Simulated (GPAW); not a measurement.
# 2H-WSSe monolayer: dipole along the normal against field, fitted and tested on a withheld row

System: 2H-WSSe monolayer, 1 Se, 1 W and 1 S in the cell. Cell as run: a = 3.252, b = 3.252, c = 19.252 Å, angles 90.0, 90.0, 120.0°, 3 atoms. From the study “Screening of a field by 2H-WSSe monolayer”.

Method: GPAW, PAW setups; layer in a repeated cell with vacuum, relaxation of atoms and in-plane cell; induced dipole against applied field (GPAW 26.7.0). Settings shared by all rows: cutoff 400 eV. The levels nearest the Fermi level on the mesh lie 1.70 eV apart, so the slab is gapped there: the smearing puts the Fermi level inside the gap, and from either face the ionisation energy is the work function plus 0.85 eV. Both are Kohn-Sham levels on the mesh, and semilocal gaps are too small, so the affinity tends to come out too large and the ionisation energy too small. The relaxation of atoms and cell ran in a fully periodic cell without the dipole layer, so the atoms of this polar layer felt a small spurious field. The layer's cell and atoms come from the relaxation; spin-orbit coupling and temperature are left out.

Computed values, one withheld:

```csv
field (V/Å),dipole along the normal (e·Å)
-0.2,-0.0910
-0.1,-0.0640
-0.05,?
0,-0.0369
0.05,-0.0235
0.1,-0.0100
0.2,0.0170
0.3,0.0441
```

What dipole along the normal should the row at field = -0.05 V/Å hold? Fit a suitable law to the other rows.

**Law.** In a weak field the induced dipole is proportional to the field, so the points should lie on a straight line whose intercept is the permanent dipole. In symbols, p = c0 + c1 F, with dipole along the normal in e·Å.

**Fit.** Least squares on 7 rows: the means are 0.05 for F and -0.0234714 for the value; the sums about the means are Sxx = 0.175 and Sxy = 0.04727. So c1 = Sxy/Sxx = 0.270114 and c0 = -0.0234714 − c1 × 0.05 = -0.036977.

```csv
field (V/Å),computed,fit,computed − fit
-0.2,-0.0910,-0.09100,0.00000
-0.1,-0.0640,-0.06399,-0.00001
0,-0.0369,-0.03698,0.00008
0.05,-0.0235,-0.02347,-0.00003
0.1,-0.0100,-0.00997,-0.00003
0.2,0.0170,0.01705,-0.00005
0.3,0.0441,0.04406,0.00004
```

The slope, 0.27 e Å²/V, is the response of the cell; times 14.40 eV Å it is a polarisability volume α of 3.89 Å³. Over the cell's area of 9.156 Å², 4πα/A = 5.34 Å, which in a slab model is d (1 − 1/ε).

**Prediction.** At field = -0.05 V/Å the law predicts -0.05048 e·Å. The computed value is -0.0505 e·Å, within one unit of its last digit of the prediction. The row lies between fitted rows, so this is an interpolation. The miss is of the size of the rounding of the printed values.

Measured cost of this study's runs, whether or not they are used above (GPAW, whole script, PBE, WSeS, 3 atoms, k-mesh 12×12, cutoff 400 eV): 8 runs, 26 s to 1.8 min each, on 1 thread of Arm Neoverse V1, shared host.

[Logs are printed without paths, hosts, clocks, repeated set-up lines and the standing remarks that a program may print on its own settings, such as how far it seeks lower states.]

[Hosts, paths, dates, database ids (printed as entryN), source tags and the programs' standing remarks are cut or masked in the printed files.]
